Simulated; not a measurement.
# Photoemission of graphene with a substitutional N in every 14 sites, part 4 of 5

Wanted: the XPS lines and the band structure of graphene with a substitutional N in every 14 sites.

DFT, PBE, plane-wave PAW, default files, scalar-relativistic.

So far, work function, upper face (eV): step 2 (the plain sheet) 4.25; step 3 (relaxation) 3.37.

In doubt: the core-hole state may not be the lowest (step 5), which bears on core levels.

## 4. Bands, DOS and potential (continued)

The intensity has structure finer than the step of the table below, so its rows give means over 1 eV, whole bins alone (the curve runs from -24.1 to 1.38 eV). Peaks (eV: height): N K -8.4: 99.9, -0.1: 26.7; N K, E along x -9.2: 59.3; N K, E along y -9.2: 59.3; N K, E along z -8.4: 202, -6.5: 108, -3.7: 81.9, -0.1: 72.8; C K -7.0: 100.0, -0.1: 28.1.

Shapes are the site's partial DOS without matrix elements, which overweights lines from ligand s bands. The intensity by emission energy less the core level's binding energy, zero at the Fermi level; means over each step; 7 of 8 lines; values in % of the unpolarised maximum:

| emission energy less the core level's binding energy (eV) | N K | N K, E along x | N K, E along y | N K, E along z | C K | C K, E along x | C K, E along y |
| --- | --- | --- | --- | --- | --- | --- | --- |
| -23 | 1.19 | 1.64 | 1.64 | 0.291 | 2.90 | 4.25 | 4.25 |
| -22 | 1.71 | 2.39 | 2.39 | 0.332 | 4.40 | 6.48 | 6.48 |
| -21 | 2.85 | 4.08 | 4.08 | 0.384 | 3.94 | 5.77 | 5.77 |
| -20 | 5.95 | 8.70 | 8.70 | 0.448 | 5.97 | 8.79 | 8.79 |
| -19 | 10.2 | 15.0 | 15.0 | 0.530 | 9.90 | 14.7 | 14.7 |
| -18 | 15.3 | 22.6 | 22.6 | 0.638 | 13.7 | 20.3 | 20.3 |
| -17 | 18.4 | 27.2 | 27.2 | 0.783 | 16.7 | 24.8 | 24.8 |
| -16 | 20.1 | 29.6 | 29.6 | 0.985 | 18.8 | 27.9 | 27.9 |
| -15 | 24.0 | 35.4 | 35.4 | 1.28 | 20.4 | 30.2 | 30.2 |
| -14 | 31.4 | 46.3 | 46.3 | 1.73 | 25.8 | 38.2 | 38.2 |
| -13 | 33.8 | 49.5 | 49.5 | 2.50 | 28.7 | 42.3 | 42.3 |
| -12 | 38.2 | 55.4 | 55.4 | 3.95 | 31.4 | 46.0 | 46.0 |
| -11 | 39.9 | 56.2 | 56.2 | 7.33 | 37.7 | 54.8 | 54.8 |
| -10 | 43.5 | 55.5 | 55.5 | 19.5 | 46.2 | 65.1 | 65.1 |
| -9 | 72.9 | 57.1 | 57.1 | 104 | 63.9 | 77.3 | 77.3 |
| -8 | 73.4 | 39.8 | 39.8 | 141 | 83.7 | 96.3 | 96.3 |
| -7 | 47.6 | 24.8 | 24.8 | 93.2 | 96.4 | 97.0 | 97.0 |
| -6 | 39.9 | 18.4 | 18.4 | 83.1 | 81.1 | 71.0 | 71.0 |
| -5 | 34.5 | 15.8 | 15.8 | 71.9 | 78.8 | 57.3 | 57.3 |
| -4 | 29.4 | 6.86 | 6.86 | 74.4 | 62.1 | 18.7 | 18.7 |
| -3 | 15.1 | 2.11 | 2.11 | 41.2 | 45.7 | 4.70 | 4.70 |
| -2 | 8.19 | 1.37 | 1.37 | 21.8 | 21.6 | 2.70 | 2.70 |
| -1 | 5.32 | 1.02 | 1.02 | 13.8 | 9.12 | 1.86 | 1.86 |
| 0 | 13.5 | 0.810 | 0.810 | 35.7 | 15.0 | 1.39 | 1.39 |

Table of broadened DOS, unweighted empty DOS by E, zero at the Fermi level; read off at these points:

| E (eV) | broadened DOS, unweighted empty DOS (states/eV/cell) |
| --- | --- |
| -0.93 | 2.5e-5 |
| -0.82 | 1.7e-4 |
| -0.62 | 0.00413 |
| -0.53 | 0.0154 |
| -0.33 | 0.121 |
| -0.23 | 0.256 |
| -0.03 | 0.701 |
| 0.07 | 0.950 |
| 0.28 | 1.46 |
| 0.38 | 1.82 |
| 0.57 | 2.70 |
| 0.68 | 3.04 |
| 0.78 | 3.18 |
| 0.88 | 3.11 |
| 0.97 | 2.92 |
| 1.07 | 2.69 |
| 1.27 | 2.34 |
| 1.38 | 2.21 |
| 1.57 | 1.95 |
| 1.68 | 1.84 |
| 1.88 | 1.78 |
| 1.98 | 1.80 |
| 2.17 | 1.90 |
| 2.27 | 2.07 |
| 2.48 | 2.63 |
| 2.58 | 2.88 |
| 2.67 | 3.04 |
| 2.88 | 3.19 |
| 2.98 | 3.31 |
| 3.17 | 3.64 |
| 3.27 | 3.80 |
| 3.48 | 4.05 |
| 3.58 | 4.18 |
| 3.77 | 4.55 |
| 3.88 | 4.82 |
| 4.08 | 5.46 |
| 4.17 | 5.74 |
| 4.38 | 6.08 |
| 4.47 | 6.15 |

The spectra weight each projected shell by its atomic cross section (Dirac–Hartree–Slater) and angular factor, for linear light with the analyser at 0° from the polarisation. Broadening, on top of any smearing of the DOS itself: a Gaussian of 0.2 eV and a Lorentzian of 0.2 eV plus 0.08 times the binding energy (full widths), Fermi edge at 300 K. Each atom is damped by exp[−depth/(λ cos θ)], θ = 60° from the normal, λ from the universal curve. Curves are cut 10 eV under the photon energy, above any shell that the free atom's threshold puts out of reach, or at the lower edge of the window: 11.2 eV at 21.2 eV, 24.1 eV at 100 eV, 24.1 eV at 1486.7 eV and 24.1 eV at 9251.7 eV. Dipole terms alone, which is rough above 3 keV; no background, satellites or final-state effects.

How the area divides among the shells (%):

| shell | 21.2 eV | 100 eV | 1486.7 eV | 9251.7 eV |
| --- | --- | --- | --- | --- |
| N 2s | 0.0 | 4.7 | 14.1 | 16.3 |
| N 2p | 7.6 | 9.8 | 1.1 | 0.2 |
| C 2s | 1.4 | 38.7 | 81.0 | 83.1 |
| C 2p | 91.0 | 46.9 | 3.8 | 0.5 |

Cross sections used, in Mb an electron:

| shell | 21.2 eV | 100 eV | 1486.7 eV | 9251.7 eV |
| --- | --- | --- | --- | --- |
| N 2s | - | 0.23 | 5.8e-4 | 2.6e-6 |
| N 2p | 3.1 | 0.17 | 2.8e-5 | 2.1e-8 |
| C 2s | 0.58 | 0.18 | 3.1e-4 | 1.3e-6 |
| C 2p | 2.7 | 0.079 | 9.8e-6 | 6.5e-9 |

States with weight above 0.08 nearest the zero at K of the zone, within the window kept, -10.0 to 1.1 eV (levels that the program groups as degenerate share a row):

| E (eV) | weight, total | spin |
| --- | --- | --- |
| -1.35 | 0.88 | down |
| -1.35 | 0.88 | up |
| -0.96 | 0.99 | down |
| -0.96 | 0.99 | up |

States with weight above 0.08 nearest the zero at Γ of the zone, within the window kept, -10.0 to 1.1 eV (levels that the program groups as degenerate share a row):

| E (eV) | weight, total | spin |
| --- | --- | --- |
| -8.86 | 0.93 | down |
| -8.86 | 0.93 | up |
| -4.30 | 1.94 | down |
| -4.30 | 1.94 | up |

States with weight above 0.08 nearest the zero at M of the zone, within the window kept, -10.0 to 1.1 eV (levels that the program groups as degenerate share a row):

| E (eV) | weight, total | spin |
| --- | --- | --- |
| -7.57 | 0.58 | down |
| -7.57 | 0.58 | up |
| -3.58 | 0.77 | down |
| -3.58 | 0.77 | up |
| -2.89 | 0.20 | down |
| -2.89 | 0.20 | up |
| -0.04 | 0.13 | down |
| -0.04 | 0.13 | up |
| 0.69 | 0.83 | down |
| 0.69 | 0.83 | up |

The largest force component on a free atom is 0.017 eV/Å, so the atoms are at rest for these settings too. The work function differs by 0.06 eV from that of the relaxation's coarser mesh, a measure of the mesh error. The starting moments died away, so the state found is non-magnetic. At the Fermi level the DOS is 2.07 states/eV a cell, and on the broadened curves C 2p holds 85 % of the total there.

## 5. Core holes

XPS shifts tell sites apart. Each chosen atom gets a core hole in a self-consistent pass of its own.

File input.yaml:

```yaml
crystal:
  lattice:
    - [6.1675, 2.1364846711, 0.0]
    - [-4.934, 4.2729693423, 0.0]
    - [0.0, 0.0, 14.071820361]
  atoms:
    - { symbol: N_h, position: [0.2371355239, 0.047643358, 0.4996605591], spin: 0.3 }
    - { symbol: C, position: [0.620807057, 0.5253554609, 0.4996615274] }
    - { symbol: C_h, position: [0.5214745892, 0.9045935075, 0.4996614327], spin: 0.3 }
    - { symbol: C, position: [0.0945551875, 0.6206228549, 0.4996606243], spin: 0.3 }
    - { symbol: C, position: [0.759425313, 0.9536060698, 0.4996644494] }
    - { symbol: C_h, position: [0.1901893148, 0.2370757272, 0.4996605455], spin: 0.3 }
    - { symbol: C_h, position: [0.9038007598, 0.38097885, 0.499661035] }
    - { symbol: C, position: [0.4735130646, 0.0945901209, 0.4996593299], spin: 0.3 }
    - { symbol: C, position: [0.9526905055, 0.1902194572, 0.499662212], spin: 0.3 }
    - { symbol: C, position: [0.8097407209, 0.7633028326, 0.4996624327], spin: 0.3 }
    - { symbol: C, position: [0.6641552524, 0.3320911108, 0.4996614005], spin: 0.3 }
    - { symbol: C, position: [0.3311653783, 0.6639697821, 0.4996614029] }
    - { symbol: C, position: [0.0477042629, 0.8112706358, 0.4996590002], spin: 0.3 }
    - { symbol: C, position: [0.3801862901, 0.4750372903, 0.4996612734], spin: 0.3 }
magnetization:
  spin_polarized: true
kpoints:
  mp_grid: { grid: [12, 12, 1] }
scf:
  occupations: { method: fermi_dirac, width: 0.03 }
  n_extra_bands: 12
hamiltonian:
  xc: pbe
  pseudopotentials: { kind: paw }
output:
  forces: true
  write_potential: true
  volumetric_format: []
  core_levels: { shells: { C_h: "1s", N_h: "1s" }, counted_from: fermi_level }
efield:
  axis: 3
  dipole_correction: true
```

Started as:

```bash
$ dft run input.yaml --threads 8 --pin off --max-ram 12288MiB --backend cpu --events-out ev --progress --plain --runs-dir out
```

Numbers of over 12 decimals in the logs are rounded to 6 here.

The program printed:

```text
[...]
Crystal: 14 atoms, lattice volume = 519.179 Å³
Basis set: ecut = 420 eV, 10055 PW (Γ), exchange–correlation on 90×90×192 points (8 copies of the dense FFT grid, shifted against one another)
Bands: 41, of which v1, the nominal top of the filled ones, is band 29 counted from 1 (28 counted from 0)
Symmetry: 1 space group operations
k-points: 74 of 144 (time reversal used)
[...]
Starting moments: Σ|m| = 3 μB on 10 of 14 sites
[...]
SCF iter   1: F=—  HF=-3652.166393 eV  |F-HF|=—  |Δ(HF+E_count)|=         —  Δρ=3.52e-2 (↑2.80e-2 ↓3.52e-2)  dr2=1.87e1  dr2_m=3.38e-1  M=0.250 μB ∫|m|=0.408 μB  β_m=0.30  ethr=3.10e-3  p=-0.000 e·Å  D=-1.01e-8 V/Å  ΔV_dip=0.00 eV  dr2_dipole=4.86e-11  V_vac-E_F(+/−)=7.00/7.00 eV  ⟨swp⟩=13.6  Hψ=43999  notcnv=0  defer=106
[...]
SCF iter  17: F=-3645.226396 eV  HF=-3645.226396 eV  |F-HF|=5.82e-9  |Δ(HF+E_count)|=   7.36e-8  Δρ=8.40e-8 (↑6.55e-8 ↓8.40e-8)  dr2=9.48e-11  dr2_m=7.78e-12  M=0.000 μB ∫|m|=0.000 μB  ethr=1.00e-12  p=-0.000 e·Å  D=-7.92e-7 V/Å  ΔV_dip=0.00 eV  dr2_dipole=9.50e-17  V_vac-E_F(+/−)=3.42/3.42 eV  ⟨swp⟩=10.2  Hψ=38682  notcnv=0
SCF 1 converged in 17 iterations: F = -3645.226396 eV  dr2 = 9.48e-11
[...]
── core hole 1/4: 1s of N_h 0 ──
── 1s of N_h 0: 399.936 eV over the cell without the hole, in 12 iterations ──
── core hole 2/4: 1s of C_h 2 ──
── 1s of C_h 2: 284.112 eV over the cell without the hole, in 12 iterations ──
── core hole 3/4: 1s of C_h 5 ──
── 1s of C_h 5: 284.659 eV over the cell without the hole, in 13 iterations ──
── core hole 4/4: 1s of C_h 6 ──
── 1s of C_h 6: 284.079 eV over the cell without the hole, in 11 iterations ──
SCF converged after 17 iterations
Magnetization: 0.0000 μB (28.5000 up, 28.5000 down)
Absolute magnetization: 0.0000 μB (∫|ρ↑−ρ↓|, with the PAW one-centre terms)
[...]
Per-site moments (μB) at R_I (Å): [(5.311899469081576e-7, 0.583577), (1.3317685346856902e-7, 0.585924), (-7.978033338639588e-9, 0.585934), (-2.5215235247741186e-8, 0.586635), (1.331400729581976e-7, 0.585934), (3.8455843772684966e-7, 0.583588), (-2.6700414624314197e-7, 0.590513), (3.844692545183459e-7, 0.583585), (-2.541897367746833e-8, 0.586631), (-8.744969010374838e-9, 0.585924), (-2.5493709541607626e-8, 0.586634), (1.3293543630711042e-7, 0.585934), (3.842180303653185e-7, 0.583577), (-8.33861149462149e-9, 0.585934)]
Free energy (F): -3645.226396 eV
[...]
Internal energy: -3645.219378 eV  (E = F + TS)
E sigma→0 (E₀):  -3645.222887 eV
Entropy (-TS):   -0.007018 eV (-0.501 meV/atom)
Fermi energy:    -0.717625 eV
Dipole field:    D = -0.000001 V/Å  (p = -0.000002 e·Å, saw-weighted, corrected)
Work function:   Φ+ = 3.4223 eV   Φ− = 3.4223 eV
[...]
--- Forces (eV/Å), atoms counted from 1 ---
  atom   1  N_h    -0.00046658     0.00032506    -0.00019307
  atom   2  C      -0.01199177    -0.01059040     0.00005197
  atom   3  C_h    -0.00906517    -0.01487665     0.00009879
  atom   4  C       0.00290184    -0.00377657    -0.00013176
  atom   5  C       0.01417941    -0.00528557    -0.00036542
  atom   6  C_h     0.00654737     0.00442948     0.00013259
  atom   7  C_h     0.00023105    -0.00063441     0.00008462
  atom   8  C       0.00016899    -0.00749377     0.00029308
  atom   9  C      -0.00564564    -0.00031630    -0.00000469
  atom  10  C      -0.00734135     0.01612417    -0.00009296
  atom  11  C       0.00249304     0.00432854    -0.00019428
  atom  12  C      -0.00179509     0.01663493    -0.00006014
  atom  13  C      -0.00683234     0.00245519     0.00038030
  atom  14  C       0.01661617    -0.00132371     0.00000062
  max |Σ_I F_I| component: 3.49e-7 eV/Å
--- Band table (eV; the first three rows and the last of 148) ---
  k-point 0 ↑: bands = [... 25 lower, -5.2598, -5.0202, -5.0202, 0.7447, 1.6763, 2.2389, 2.2390, 2.4285, ... 8 higher]
  k-point 1 ↑: bands = [... 25 lower, -5.0968, -5.0682, -4.8156, 0.5762, 1.7079, 1.7675, 1.9392, 2.3866, ... 8 higher]
  k-point 2 ↑: bands = [... 25 lower, -5.1338, -4.7810, -4.2950, 0.1822, 1.2004, 1.5186, 1.8027, 2.5413, ... 8 higher]
  k-point 73 ↓: bands = [... 25 lower, -4.2960, -3.6070, -3.1810, -0.7617, -0.1020, -0.0272, 2.7729, 2.8540, ... 8 higher]
--- Core levels from the Fermi level (as output.core_levels.counted_from types it; a hole's nearest image at 6.5 Å) ---
  atom         alike  shell      binding/eV   shift/eV difference/eV images/eV   SCF
  N_h 0            1     1s         399.936     +0.000       399.936         –    12
  C_h 2            1     1s         284.112     +0.000       284.112         –    12
  C_h 5            1     1s         284.659     +0.547       284.659         –    13
  C_h 6            1     1s         284.079     -0.033       284.079         –    11
  the dataset of N_h with a 1s hole: scattering error 0.002 eV (0.002 eV in the local channel); free atom: scalar-relativistic, large and small components
  the dataset of C_h with a 1s hole: scattering error 0.003 eV (0.001 eV in the local channel); free atom: scalar-relativistic, large and small components
  N_h 0 1s: seeded_moment_not_kept, stability_check_not_made
  C_h 2 1s: seeded_moment_not_kept, stability_check_not_made
  C_h 5 1s: seeded_moment_not_kept, stability_check_not_made
  C_h 6 1s: stability_check_not_made
```

The job ended after 14 min (8 threads of Arm Neoverse N1, shared host; peak memory 2.9 GiB).

Numbers from this step:

```
symmetry operations : 1
```

Levels are total-energy differences with one electron taken from the core. The electron goes to the Fermi level, so the difference is a binding energy from E_F. The hole's nearest image is 6.5 Å away.

| atom | region | shell | level (eV) | shift (eV) | potential at nucleus, shift (V) | j lines (eV) | doubts |
| --- | --- | --- | --- | --- | --- | --- | --- |
| N1 | centre | 1s | 399.94 | - | +0.00 | - | seeded moment not kept, stability check not made |
| C3 | next shell | 1s | 284.11 | +0.03 | -0.04 | - | seeded moment not kept, stability check not made |
| C6 | centre | 1s | 284.66 | +0.58 | +0.97 | - | seeded moment not kept, stability check not made |
| C7 | far | 1s | 284.08 | +0.00 | +0.00 | - | stability check not made |

Shifts count from the last listed atom of each element. A higher potential at the nucleus binds core electrons more tightly, so that column is a rough initial-state shift.

The C 1s lines of the listed atoms alone (other atoms of the cell aren't counted), as Gaussians 0.8 eV wide, no depth weighting. The intensity by C 1s level; read off at these points:

| C 1s level (eV) | intensity (%) |
| --- | --- |
| 282.6 | 0.00550 |
| 282.7 | 0.0191 |
| 282.8 | 0.0613 |
| 282.9 | 0.180 |
| 283.0 | 0.484 |
| 283.1 | 1.20 |
| 283.2 | 2.71 |
| 283.3 | 5.63 |
| 283.4 | 10.7 |
| 283.5 | 18.8 |
| 283.6 | 30.3 |
| 283.7 | 44.8 |
| 283.8 | 61.1 |
| 283.9 | 76.9 |
| 284.0 | 89.8 |
| 284.1 | 97.7 |
| 284.2 | 100.0 |
| 284.3 | 97.1 |
| 284.4 | 90.4 |
| 284.5 | 81.5 |
| 284.6 | 71.5 |
| 284.7 | 60.9 |
| 284.8 | 49.9 |
| 284.9 | 39.0 |
| 285.0 | 28.7 |
| 285.1 | 19.8 |
| 285.2 | 12.7 |
| 285.3 | 7.49 |
| 285.4 | 4.08 |
| 285.5 | 2.04 |
| 285.6 | 0.943 |
| 285.7 | 0.399 |
| 285.8 | 0.155 |
| 285.9 | 0.0552 |
| 286.0 | 0.0180 |
| 286.1 | 0.00539 |

No moment survives the cycle: this start ends non-magnetic.

(Part 4 of 5 ends here.)

[Logs are printed without paths, hosts, clocks, repeated set-up lines and the standing remarks that a program may print on its own settings, such as how far it seeks lower states.]

[Hosts, paths, dates, database ids (printed as entryN), source tags and the programs' standing remarks are cut or masked in the printed files.]

[Maps of the electrostatic potential energy from the program leave out the sawtooth potential of an applied field or a dipole correction, so their vacuum need not be flat; work functions include it.]
